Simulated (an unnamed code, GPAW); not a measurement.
**2H-MoSSe monolayer in an electric field**

How does 2H-MoSSe monolayer screen a perpendicular field?

Method: unnamed-code plane waves; layer without images along its normal, relaxation of atoms and in-plane cell, in the first sound run; inputs show where later runs differ, in GPAW 26.7.0 and the unnamed code.

## (1) Set-up

The cell holds 3 atoms: 1 Se, 1 Mo and 1 S. Its edges and angles: a = 3.250 Å, b = 3.250 Å, c = 21.393 Å, α = 90.0°, β = 90.0°, γ = 120.0°. Vacuum lies along c.

## (2) Relaxing the atoms

Forces are removed first; all later runs use this geometry.

input.yaml reads:

```yaml
crystal:
  lattice:
    - [3.25, 0.0, 0.0]
    - [-1.625, 2.8145825623, 0.0]
    - [0.0, 0.0, 21.3930713787]
  atoms:
    - { symbol: Se, position: [0.3333333333, 0.6666666667, 0.4206969556] }
    - { symbol: Mo, position: [0.0, 0.0, 0.5052301876] }
    - { symbol: S, position: [0.3333333333, 0.6666666667, 0.5793030444] }
  periodic: [true, true, false]
kpoints:
  mp_grid: { grid: [12, 12, 1] }
hamiltonian:
  xc: pbe
scf:
  occupations: { method: fermi_dirac, width: 0.05 }
relax:
  f_tol: 0.01
  max_steps: 90
  cell: {}
```

On the command line:

```
$ dft run input.yaml --threads 4 --pin off --max-ram 8192MiB --backend cpu --events-out ev --progress --plain --runs-dir out
```

Numbers of over 12 decimals in the logs are rounded to 6 here.

What it wrote:

```text
Warning: crystal.periodic: the lattice vector that does not repeat stood 0.000° off the slab's normal, 21.393 Å along it as the deck builds it. The run solves the slab on a vector along the normal, 30.586 Å long, with every atom where it was (on the deck's vector they left 18.00 Å outside them, and the widest stretch free of ions among them is 1.81 Å). A fractional position that the run reports is one of the run's ce [...]
crystal.periodic: the lattice vector that does not repeat stood 0.000° off the slab's normal, 21.393 Å along it as the deck builds it. The run solves the slab on a vector along the normal, 30.586 Å long, with every atom where it was (on the deck's vector they left 18.00 Å outside them, and the widest stretch free of ions among them is 1.81 Å). A fractional position that the run reports is one of the run's cell, which [...]
Engine: dft, x86_64-unknown-linux-gnu
Pseudopotentials: kind: paw
Pseudopotential: Se, paw, valence charge 16, recommended cutoff 420 eV (normal), Se.paw
Pseudopotential: Mo, paw, valence charge 14, recommended cutoff 420 eV (normal), Mo.paw
Pseudopotential: S, paw, valence charge 6, recommended cutoff 420 eV (normal), S.paw
Functional definition: PBE
  parameter kappa = 0.804
  parameter beta = 0.066725
  exchange = pbe_x(kappa = kappa, mu = beta*pi^2/3)
  correlation = pbe_c(beta = beta)
Crystal: 3 atoms, lattice volume = 279.783 Å³
Basis set: ecut = 420 eV, 5575 PW (Γ), exchange–correlation on 48×48×432 points (8 copies of the dense FFT grid, shifted against one another)
Bands: 22, of which v1, the nominal top of the filled ones, is band 18 counted from 1 (17 counted from 0)
Symmetry: 6 space group operations
Space group: P3m1 (ITA 156), of the structure as read, at distance tolerance 6.5e-5 Å
k-points: 19 of 144 (time reversal used)
Non-local potential: Se, projectors of the file, l = 0: 2, l = 1: 2, l = 2: 3, l = 3: 1
Non-local potential: Mo, projectors of the file, l = 0: 3, l = 1: 2, l = 2: 2, l = 3: 1
Non-local potential: S, projectors of the file, l = 0: 2, l = 1: 2, l = 2: 2
PAW form: soft (Blöchl's): semilocal exchange-correlation on the pseudo side does not see the compensation charge
PAW one-centre angular grid: Se, 590 points (default); XC on 64 Gauss nodes
PAW one-centre angular grid: Mo, 590 points (default); XC on 64 Gauss nodes
PAW one-centre angular grid: S, 110 points (default); XC on 64 Gauss nodes
Initial density: superposition of atomic densities (neutral atoms: chi_scale 0, normalization atom), corrected by the library's trained network
Initial wavefunctions: pseudopotential atomic-orbital guess
Functional: x = pbe(κ = 0.804, μ = 0.219515), c = pbe(β = 0.066725)
SCF iter   1: F=—  HF=-11329.396712 eV  |F-HF|=—  |Δ(HF+E_count)|=         —  Δρ=3.38e-3  dr2=2.33e-1  ethr=1.77e-3  ⟨swp⟩=13.4  Hψ=3267  notcnv=0
preconditioner: auto → Resta (q_TF=auto, 1.939 Å⁻¹)  ε∞=2.6  [insulator: Δε(μ)=1.397 eV  Ē_g=7.530 eV  σ=0.050 eV  W_gap=1.00  n_scr=18 (ndim 8)  ℏωp=9.4 eV  f_vac=0.765  D(μ)=0.00/eV (n_scr^D=0)  ε∞_Penn≈2.6  vacuum switching on, ρ_ref=4.1e-3 e/Å³]
SCF iter   2: F=—  HF=-11329.445977 eV  |F-HF|=—  |Δ(HF+E_count)|=   4.93e-2  Δρ=5.42e-3  dr2=8.04e-1  ethr=6.47e-4  ⟨swp⟩=4.3  Hψ=927  notcnv=0  recentre
SCF iter   3: F=—  HF=-11329.384447 eV  |F-HF|=—  |Δ(HF+E_count)|=   6.15e-2  Δρ=1.49e-3  dr2=4.80e-3  ethr=6.47e-4  ⟨swp⟩=3.1  Hψ=669  notcnv=0
SCF iter   4: F=—  HF=-11329.388615 eV  |F-HF|=—  |Δ(HF+E_count)|=   4.17e-3  Δρ=7.02e-4  dr2=4.26e-3  ethr=1.33e-5  ⟨swp⟩=3.9  Hψ=1144  notcnv=0
SCF iter   5: F=—  HF=-11329.388140 eV  |F-HF|=—  |Δ(HF+E_count)|=   4.75e-4  Δρ=2.21e-4  dr2=4.03e-4  ethr=1.18e-5  ⟨swp⟩=2.4  Hψ=481  notcnv=0
SCF iter   6: F=—  HF=-11329.388085 eV  |F-HF|=—  |Δ(HF+E_count)|=   5.52e-5  Δρ=1.29e-4  dr2=4.99e-5  ethr=1.12e-6  ⟨swp⟩=2.8  Hψ=748  notcnv=0
SCF iter   7: F=—  HF=-11329.388025 eV  |F-HF|=—  |Δ(HF+E_count)|=   5.91e-5  Δρ=2.41e-5  dr2=2.85e-6  ethr=1.39e-7  ⟨swp⟩=3.1  Hψ=864  notcnv=0
SCF iter   8: F=—  HF=-11329.388025 eV  |F-HF|=—  |Δ(HF+E_count)|=   1.69e-7  Δρ=9.01e-6  dr2=3.82e-7  ethr=7.92e-9  ⟨swp⟩=3.4  Hψ=918  notcnv=0
SCF iter   9: F=-11329.388025 eV  HF=-11329.388025 eV  |F-HF|=3.75e-9  |Δ(HF+E_count)|=   1.07e-8  Δρ=1.77e-6  dr2=1.01e-8  ethr=2.78e-10  ⟨swp⟩=7.2  Hψ=1970  notcnv=0
SCF 1 converged in 9 iterations: F = -11329.388025 eV  dr2 = 1.01e-8
  greatest PAW one-centre occupation: 1.000 electrons in one spin orbital (limit 2), on the Se atom at site 0 (counted from 0), in its partial waves of l = 2
relax step   1: F+E_penalty+E_count = -11329.38802523 eV  Δ(F+E_penalty+E_count) = +0.000e0 eV  max|allowed force component| = 1.422e0 eV/Å  Δτ_max = 0.0000 Å  P = -2.272 N/m  Ω = 279.783 Å³  fix = [c, alpha, beta]  reactions: c +0.000 N/m  (9 SCF iters, dr2 threshold 1.00e-7 eV, accepted)
Crystal: 3 atoms, lattice volume = 283.629 Å³
Basis set: ecut = 420 eV, 5635 PW (Γ), exchange–correlation on 48×48×432 points (8 copies of the dense FFT grid, shifted against one another)
Initial density: handed on by an earlier stage of this run
Initial wavefunctions: those handed on with the density
iter 1 solved again at ethr=3.99e-4 eV; its pass at ethr=3.10e-3 eV (dr2=1.44e-1 eV) is discarded
SCF iter   1: F=—  HF=-11329.358518 eV  |F-HF|=—  |Δ(HF+E_count)|=         —  Δρ=6.31e-3  dr2=1.47e-1  ethr=3.99e-4  ⟨swp⟩=2.2  Hψ=3301  notcnv=0
preconditioner: auto → Resta (q_TF=auto, 1.934 Å⁻¹)  ε∞=2.4  [insulator: Δε(μ)=0.959 eV  Ē_g=7.998 eV  σ=0.050 eV  W_gap=1.00  n_scr=18 (ndim 8)  ℏωp=9.4 eV  f_vac=0.779  D(μ)=0.00/eV (n_scr^D=0)  ε∞_Penn≈2.4  vacuum switching on, ρ_ref=4.6e-3 e/Å³]
SCF iter   2: F=—  HF=-11329.348679 eV  |F-HF|=—  |Δ(HF+E_count)|=   9.84e-3  Δρ=4.12e-3  dr2=1.12e-1  ethr=3.99e-4  ⟨swp⟩=3.4  Hψ=788  notcnv=0
SCF iter   3: F=—  HF=-11329.333333 eV  |F-HF|=—  |Δ(HF+E_count)|=   1.53e-2  Δρ=2.06e-3  dr2=1.02e-2  ethr=3.12e-4  ⟨swp⟩=2.5  Hψ=614  notcnv=0
SCF iter   4: F=—  HF=-11329.333922 eV  |F-HF|=—  |Δ(HF+E_count)|=   5.89e-4  Δρ=7.92e-4  dr2=5.94e-3  ethr=2.83e-5  ⟨swp⟩=3.1  Hψ=1028  notcnv=0
SCF iter   5: F=—  HF=-11329.333378 eV  |F-HF|=—  |Δ(HF+E_count)|=   5.44e-4  Δρ=3.69e-4  dr2=8.43e-4  ethr=1.65e-5  ⟨swp⟩=2.4  Hψ=552  notcnv=0
SCF iter   6: F=—  HF=-11329.333329 eV  |F-HF|=—  |Δ(HF+E_count)|=   4.87e-5  Δρ=1.79e-4  dr2=2.20e-4  ethr=2.34e-6  ⟨swp⟩=3.0  Hψ=857  notcnv=0
SCF iter   7: F=—  HF=-11329.333223 eV  |F-HF|=—  |Δ(HF+E_count)|=   1.06e-4  Δρ=5.11e-5  dr2=1.86e-5  ethr=6.11e-7  ⟨swp⟩=3.5  Hψ=901  notcnv=0
[...]
Crystal: 3 atoms, lattice volume = 280.476 Å³
iter 1 solved again at ethr=1.72e-4 eV; its pass at ethr=3.10e-3 eV (dr2=6.21e-2 eV) is discarded
SCF iter   1: F=—  HF=-11329.501552 eV  |F-HF|=—  |Δ(HF+E_count)|=         —  Δρ=3.93e-3  dr2=5.63e-2  ethr=1.72e-4  ⟨swp⟩=2.2  Hψ=3394  notcnv=0
preconditioner: auto → Resta (q_TF=auto, 1.938 Å⁻¹)  ε∞=2.5  [insulator: Δε(μ)=1.611 eV  Ē_g=7.806 eV  σ=0.050 eV  W_gap=1.00  n_scr=18 (ndim 8)  ℏωp=9.4 eV  f_vac=0.768  D(μ)=0.00/eV (n_scr^D=0)  ε∞_Penn≈2.5  vacuum switching on, ρ_ref=4.4e-3 e/Å³]
SCF iter   2: F=—  HF=-11329.498302 eV  |F-HF|=—  |Δ(HF+E_count)|=   3.25e-3  Δρ=2.59e-3  dr2=5.45e-2  ethr=1.56e-4  ⟨swp⟩=3.2  Hψ=804  notcnv=0
SCF iter   3: F=—  HF=-11329.491844 eV  |F-HF|=—  |Δ(HF+E_count)|=   6.46e-3  Δρ=1.35e-3  dr2=4.81e-3  ethr=1.51e-4  ⟨swp⟩=2.2  Hψ=579  notcnv=0
SCF iter   4: F=—  HF=-11329.492155 eV  |F-HF|=—  |Δ(HF+E_count)|=   3.12e-4  Δρ=5.93e-4  dr2=3.28e-3  ethr=1.34e-5  ⟨swp⟩=3.1  Hψ=929  notcnv=0
SCF iter   5: F=—  HF=-11329.491886 eV  |F-HF|=—  |Δ(HF+E_count)|=   2.70e-4  Δρ=2.63e-4  dr2=4.58e-4  ethr=9.12e-6  ⟨swp⟩=2.2  Hψ=493  notcnv=0
SCF iter   6: F=—  HF=-11329.491864 eV  |F-HF|=—  |Δ(HF+E_count)|=   2.15e-5  Δρ=1.25e-4  dr2=1.42e-4  ethr=1.27e-6  ⟨swp⟩=3.8  Hψ=947  notcnv=0
SCF iter   7: F=—  HF=-11329.491839 eV  |F-HF|=—  |Δ(HF+E_count)|=   2.50e-5  Δρ=3.06e-5  dr2=7.62e-6  ethr=3.94e-7  ⟨swp⟩=2.6  Hψ=724  notcnv=0
SCF iter   8: F=—  HF=-11329.491864 eV  |F-HF|=—  |Δ(HF+E_count)|=   2.52e-5  Δρ=7.81e-6  dr2=4.22e-7  ethr=2.12e-8  ⟨swp⟩=2.6  Hψ=676  notcnv=0
SCF iter   9: F=—  HF=-11329.491860 eV  |F-HF|=—  |Δ(HF+E_count)|=   4.23e-6  Δρ=2.58e-6  dr2=5.41e-8  ethr=1.17e-9  ⟨swp⟩=3.3  Hψ=833  notcnv=0
SCF iter  10: F=—  HF=-11329.491860 eV  |F-HF|=—  |Δ(HF+E_count)|=   2.75e-8  Δρ=8.47e-7  dr2=4.52e-9  ethr=1.50e-10  ⟨swp⟩=3.2  Hψ=702  notcnv=0
SCF iter  11: F=—  HF=-11329.491860 eV  |F-HF|=—  |Δ(HF+E_count)|=   4.64e-9  Δρ=1.88e-7  dr2=3.02e-10  ethr=1.25e-11  ⟨swp⟩=2.9  Hψ=917  notcnv=0
SCF iter  12: F=—  HF=-11329.491860 eV  |F-HF|=—  |Δ(HF+E_count)|=  5.95e-10  Δρ=9.05e-8  dr2=9.31e-11  ethr=1.00e-12  ⟨swp⟩=3.3  Hψ=770  notcnv=0
SCF iter  13: F=-11329.491860 eV  HF=-11329.491860 eV  |F-HF|=7.82e-11  |Δ(HF+E_count)|=  1.22e-10  Δρ=1.37e-8  dr2=8.67e-13  ethr=1.00e-12  ⟨swp⟩=9.1  Hψ=2732  notcnv=0
SCF 3 converged in 13 iterations: F = -11329.491860 eV  dr2 = 8.67e-13
relax step   3: F+E_penalty+E_count = -11329.49186015 eV  Δ(F+E_penalty+E_count) = -1.038e-1 eV  max|allowed force component| = 2.333e-1 eV/Å  Δτ_max = 0.0767 Å  P = -0.503 N/m  Ω = 280.476 Å³  energy of the carried Pulay correction = -1.605e-5 eV  fix = [c, alpha, beta]  reactions: c -0.000 N/m  (13 SCF iters, accepted)
[...]
relax step   4: F+E_penalty+E_count = -11329.49427686 eV  Δ(F+E_penalty+E_count) = -2.417e-3 eV  max|allowed force component| = 3.914e-2 eV/Å  Δτ_max = 0.0136 Å  P = +0.056 N/m  Ω = 279.978 Å³  energy of the carried Pulay correction = -4.514e-6 eV  fix = [c, alpha, beta]  reactions: c +0.000 N/m  (6 SCF iters, dr2 threshold 3.00e-7 eV, accepted)
[...]
relax step   5: F+E_penalty+E_count = -11329.49432863 eV  Δ(F+E_penalty+E_count) = -5.177e-5 eV  max|allowed force component| = 2.411e-3 eV/Å  Δτ_max = 0.0018 Å  P = -0.005 N/m  Ω = 280.009 Å³  energy of the carried Pulay correction = -5.222e-6 eV  fix = [c, alpha, beta]  reactions: c -0.000 N/m  (4 SCF iters, dr2 threshold 9.58e-8 eV, accepted)
Initial wavefunctions: pseudopotential atomic-orbital guess (no wavefunctions were taken with the density)
iter 1 solved again at ethr=8.82e-8 eV; its pass at ethr=3.10e-3 eV (dr2=3.18e-5 eV) is discarded
SCF iter   1: F=—  HF=-11329.493492 eV  |F-HF|=—  |Δ(HF+E_count)|=         —  Δρ=4.25e-5  dr2=1.56e-7  ethr=8.82e-8  ⟨swp⟩=6.5  Hψ=5413  notcnv=0
preconditioner: auto → Resta (q_TF=auto, 1.938 Å⁻¹)  ε∞=2.5  [insulator: Δε(μ)=1.555 eV  Ē_g=7.811 eV  σ=0.050 eV  W_gap=1.00  n_scr=18 (ndim 8)  ℏωp=9.4 eV  f_vac=0.771  D(μ)=0.00/eV (n_scr^D=0)  ε∞_Penn≈2.5  vacuum switching on, ρ_ref=4.4e-3 e/Å³]
SCF iter   2: F=—  HF=-11329.494018 eV  |F-HF|=—  |Δ(HF+E_count)|=   5.26e-4  Δρ=2.13e-5  dr2=9.85e-8  ethr=4.35e-10  ⟨swp⟩=4.1  Hψ=1036  notcnv=0
SCF iter   3: F=—  HF=-11329.494245 eV  |F-HF|=—  |Δ(HF+E_count)|=   2.27e-4  Δρ=9.00e-6  dr2=2.74e-7  ethr=2.74e-10  ⟨swp⟩=3.6  Hψ=676  notcnv=0  recentre
SCF iter   4: F=—  HF=-11329.494334 eV  |F-HF|=—  |Δ(HF+E_count)|=   8.84e-5  Δρ=4.37e-7  dr2=2.38e-9  ethr=2.74e-10  ⟨swp⟩=3.1  Hψ=603  notcnv=0
SCF iter   5: F=—  HF=-11329.494334 eV  |F-HF|=—  |Δ(HF+E_count)|=   2.52e-7  Δρ=2.97e-7  dr2=4.38e-10  ethr=6.60e-12  ⟨swp⟩=3.2  Hψ=729  notcnv=0
SCF iter   6: F=—  HF=-11329.494334 eV  |F-HF|=—  |Δ(HF+E_count)|=   1.66e-8  Δρ=1.29e-7  dr2=1.26e-10  ethr=1.22e-12  ⟨swp⟩=3.2  Hψ=749  notcnv=0
SCF iter   7: F=—  HF=-11329.494334 eV  |F-HF|=—  |Δ(HF+E_count)|=   2.16e-8  Δρ=4.90e-8  dr2=2.03e-11  ethr=1.00e-12  ⟨swp⟩=1.6  Hψ=460  notcnv=0
SCF iter   8: F=-11329.494334 eV  HF=-11329.494334 eV  |F-HF|=2.28e-9  |Δ(HF+E_count)|=   8.11e-9  Δρ=1.62e-8  dr2=1.30e-12  ethr=1.00e-12  ⟨swp⟩=9.6  Hψ=2499  notcnv=0
SCF 6 converged in 8 iterations: F = -11329.494334 eV  dr2 = 1.30e-12
relax step   6: F+E_penalty+E_count = -11329.49433383 eV  Δ(F+E_penalty+E_count) = -5.192e-6 eV  max|allowed force component| = 2.394e-3 eV/Å  Δτ_max = 0.0000 Å  P = -0.005 N/m  Ω = 280.009 Å³  fix = [c, alpha, beta]  reactions: c -0.000 N/m  stress off target by 4.55e-3 N/m on what of the cell is left free  SCF on the basis re-selected at this cell (its energy is not comparable with the rows above)  (8 SCF iters)
basis re-selected at this cell: Δ(F+E_penalty+E_count) = -5.192e-6 eV, ΔP = +0.001 N/m vs the last step (what re-selecting the basis moved, of the pressure what is left beyond the Pulay correction that the steps carried, after the strain that the cell walked since its last selection, with what the two solves' SCF thresholds leave and, on support functions, any second-order correction that the steps lacked; it is no m [...]
SCF converged after 8 iterations
Free energy (F): -11329.494334 eV
Harris-Foulkes:  -11329.494334 eV  (|F-HF|=2.28e-9)
Internal energy: -11329.494334 eV  (E = F + TS)
E sigma→0 (E₀):  -11329.494334 eV
Entropy (-TS):   -0.000000 eV (-0.000 meV/atom)
Fermi energy:    -4.844094 eV
--- Per-component energies (eV) ---
  E_band       = -1096.949757
  E_kinetic    = 666.463168
  E_local      = -82381.955775  (includes V_loc(G=0)·N_el)
  E_nonlocal   = -424.520782
  E_hartree    = 40693.963300
  E_xc         = -385.123248
  E_vxc        = -415.061722  (∫ρ·V_xc dr)
  E_paw        = -5712.751083  (= ΣΔE_a)
  E_vpaw       = 70.199083  (= ΣTr[D̂ρ^β])
  E_aug_tail   = -0.000557  (compensation charges beyond the density's cutoff)
  E_ewald      = 36214.430642
  E_smearing   = -0.000000  (= −TS)
  E_closure    = -0.000000  (closes the sum)
  Σ components = -11329.494334   (vs F -11329.494334, Δ=0.00e0)
--- Forces (eV/Å), atoms counted from 1 ---
  atom   1  Se     0.00000000     0.00000000    -0.00016892
  atom   2  Mo     0.00000000     0.00000000     0.00239348
  atom   3  S     -0.00000000     0.00000000    -0.00222482
  max |Σ_I F_I| component: 2.50e-7 eV/Å
--- 2D stress c σ (N/m, compression-positive) ---
       -0.004553       0.000000       0.000000
        0.000000      -0.004553       0.000000
        0.000000       0.000000      -0.000000
  P = ½ c Tr σ = -0.0046 N/m
--- Relaxed structure (5 steps of the walk, 4 accepted, 1 SCFs on fresh bases) ---
  F+E_penalty+E_count = -11329.49433383 eV   max|allowed force component| = 2.394e-3 eV/Å   (the final SCF, on the basis selected at the relaxed cell)
  cell:  # Å, volume = 280.0085 Å³
    - [3.251307, 0, 0]
    - [-1.625653, 2.815714, 0]
    - [0, 0, 30.586143]
  atoms:
    - { symbol: Se, position: [0.333333, 0.666667, 0.297145] }
    - { symbol: Mo, position: [0, -3.700743415524894e-17, 0.352852] }
    - { symbol: S, position: [0.333333, 0.666667, 0.402816] }
```

Elapsed: 13 s, on 4 threads of Intel Xeon Platinum 8488C (Sapphire Rapids), shared host; peak memory 0.66 GiB.

Relaxation path:

```
step  energy less that of the first step (eV)  largest force component (eV/Å)  volume (Å³)
   1                                   0.0000                          1.4222       279.78
   2                                   0.0548                          2.3151       283.63
   3                                  -0.1038                          0.2333       280.48
   4                                  -0.1063                          0.0391       279.98
   5                                  -0.1063                          0.0024       280.01
  6*                                  -0.1063                          0.0024       280.01
```

Relaxation steps marked * repeat the geometry before them on a plane-wave basis chosen anew for their cell, so energy and pressure can jump there. Relaxation step 2 was tried and not accepted.

The run keeps the 6 symmetry operations that it works with, so distortions that break them were not tested.

| cell as run | before | after | change |
| --- | --- | --- | --- |
| a (Å) | 3.250 | 3.251 | +0.0 % |
| b (Å) | 3.250 | 3.251 | +0.0 % |

The atoms that moved most (Å, along periodic axes as changes of fractional coordinates times the final cell, across vacuum about the mean position):

```csv
atom,dx,dy,dz,length
Se1,0.000,0.000,0.089,0.089
S3,0.000,0.000,-0.072,0.072
Mo2,0.000,0.000,-0.016,0.016
```

The relaxed structure:

```xyz
3
Lattice="3.2513 0.0000 0.0000 -1.6257 2.8157 0.0000 0.0000 0.0000 30.5861" Properties=species:S:1:pos:R:3
Se    0.0000    1.8771    9.0885
Mo    0.0000    0.0000   10.7924
S     0.0000    1.8771   12.3206
```

This step gave:

* free energy: -11329.4943 eV
* gap by band count: 1.555 eV
* symmetry operations: 6

The relaxation lowered the energy of the cell by 0.106 eV.

## (3) The slab's potential

The work function is the vacuum plateau of the electrostatic potential less the Fermi level; a dipole layer lets the two faces have plateaus of their own.

This step: GPAW, PAW setups; slab in vacuum (GPAW 26.7.0).

The cell differs from the one that the last finished run ended in (c 30.586 → 21.232 Å).

run.py reads:

```python
import json
import numpy as np
from ase import Atoms
from gpaw import GPAW, PW

slab = Atoms(
    ['Se', 'Mo', 'S'],
    positions=[
        [-0.00000, 1.87714, 9.00000],
        [0.00000, -0.00000, 10.70387],
        [-0.00000, 1.87714, 12.23206]],
    cell=[[3.25131, 0.0, 0.0], [-1.62565, 2.81571, 0.0], [0.0, 0.0, 21.2321]],
    pbc=[True, True, False])

slab.calc = GPAW(mode=PW(400), xc='PBE', kpts={'size': (12, 12, 1), 'gamma': True},
                 occupations={'name': 'fermi-dirac', 'width': 0.05}, nbands='160%',
                 convergence={'density': 1e-05}, maxiter=200,
                 poissonsolver={'dipolelayer': 'xy'},
                 symmetry={'tolerance': 1e-3}, txt='slab.txt')
result = {}
energy = slab.get_potential_energy()
fermi = slab.calc.get_fermi_level()
v = slab.calc.get_electrostatic_potential().mean((0, 1)) - fermi
n = slab.calc.get_pseudo_density().mean((0, 1))
L = slab.cell[2, 2]
z = np.arange(len(v)) * L / len(v)
low, high = slab.positions[:, 2].min(), slab.positions[:, 2].max()
below, above = np.interp([low - 6.8, high + 6.8], z, v)
slopes = [np.interp(x, z, np.gradient(v, z)) for x in (low - 6.8, high + 6.8)]
eps = np.array([[slab.calc.get_eigenvalues(k, s) for k in range(len(slab.calc.get_ibz_k_points()))]
                for s in range(slab.calc.get_number_of_spins())]) - fermi
top, bottom = eps[eps < 0].max(), eps[eps > 0].min()
dipole = slab.get_dipole_moment()[2]
print(f'energy {energy:.4f} eV, Fermi level {fermi:.4f} eV, dipole {dipole:.5f} e A')
print(f'potential 6.8 A off the faces, from the Fermi level: lower {below:.4f} eV, upper {above:.4f} eV')
print(f'slope of the potential there: lower {slopes[0]:.5f}, upper {slopes[1]:.5f} eV/A')
print(f'nearest levels on the mesh: {top:.4f} and {bottom:.4f} eV')
print('magnetic moment', round(slab.get_magnetic_moment(), 3))
result.update(energy=energy, fermi=fermi, dipole=dipole, below=below, above=above, slopes=slopes, edges=[top, bottom],
              z=z.tolist(), v=v.tolist(), n=n.tolist(), positions=slab.positions.tolist(),
              forces=slab.get_forces(apply_constraint=False).tolist(), moments=slab.get_magnetic_moments().tolist())
json.dump(result, open('result.json', 'w'))
```

On the command line:

```
$ OMP_NUM_THREADS=1 OPENBLAS_NUM_THREADS=1 python run.py
```

What it wrote:

```text
energy -21.1381 eV, Fermi level -0.9395 eV, dipole -0.03813 e A
potential 6.8 A off the faces, from the Fermi level: lower 4.4843 eV, upper 5.2402 eV
slope of the potential there: lower -0.00002, upper 0.00004 eV/A
nearest levels on the mesh: -0.7926 and 0.7454 eV
magnetic moment 0.0
```

This step gave:

* dipole along the normal: -0.03813 e·Å
* levels nearest the Fermi level on the mesh: -0.7926, 0.7454 eV from the Fermi level
* upper work function: 5.240 eV
* lower work function: 4.484 eV
* upper ionisation energy: 6.033 eV

The electrostatic potential energy of an electron (without an applied field's), less the Fermi level, planar mean by z:

| z (Å) | electrostatic potential energy of an electron (without an applied field's), less the Fermi level, planar mean (eV) |
| --- | --- |
| 0 | 4.86 |
| 1 | 4.48 |
| 2 | 4.48 |
| 3 | 4.48 |
| 4 | 4.48 |
| 5 | 4.48 |
| 6 | 4.48 |
| 7 | 4.34 |
| 8 | 1.67 |
| 9 | -21.8 |
| 10 | -6.94 |
| 11 | -16.9 |
| 12 | -14.3 |
| 13 | 0.909 |
| 14 | 5.05 |
| 15 | 5.23 |
| 16 | 5.24 |
| 17 | 5.24 |
| 18 | 5.24 |
| 19 | 5.24 |
| 20 | 5.24 |
| 21 | 5.10 |

The pseudo valence density, planar mean by z:

| z (Å) | pseudo valence density, planar mean (e/Å³) |
| --- | --- |
| 5 | 1.8e-5 |
| 6 | 3.7e-4 |
| 7 | 0.00720 |
| 8 | 0.134 |
| 9 | 0.259 |
| 10 | 0.471 |
| 11 | 1.05 |
| 12 | 0.463 |
| 13 | 0.210 |
| 14 | 0.0108 |
| 15 | 4.6e-4 |
| 16 | 2.3e-5 |

The layer is gapped, so the Fermi level lies somewhere inside the gap, set by smearing and numerics, and these work functions are no property of the material; the band edges below the vacuum level are. The potential is flat to 3.6e-5 eV/Å where it is read, so the vacuum is wide enough. The geometry is the other program's minimum; here the largest force on a free atom is 0.0057 eV/Å.

(Continued in part 2 of 2.)

[Logs are printed without paths, hosts, clocks, repeated set-up lines and the standing remarks that a program may print on its own settings, such as how far it seeks lower states.]

[Hosts, paths, dates, database ids (printed as entryN), source tags and the programs' standing remarks are cut or masked in the printed files.]
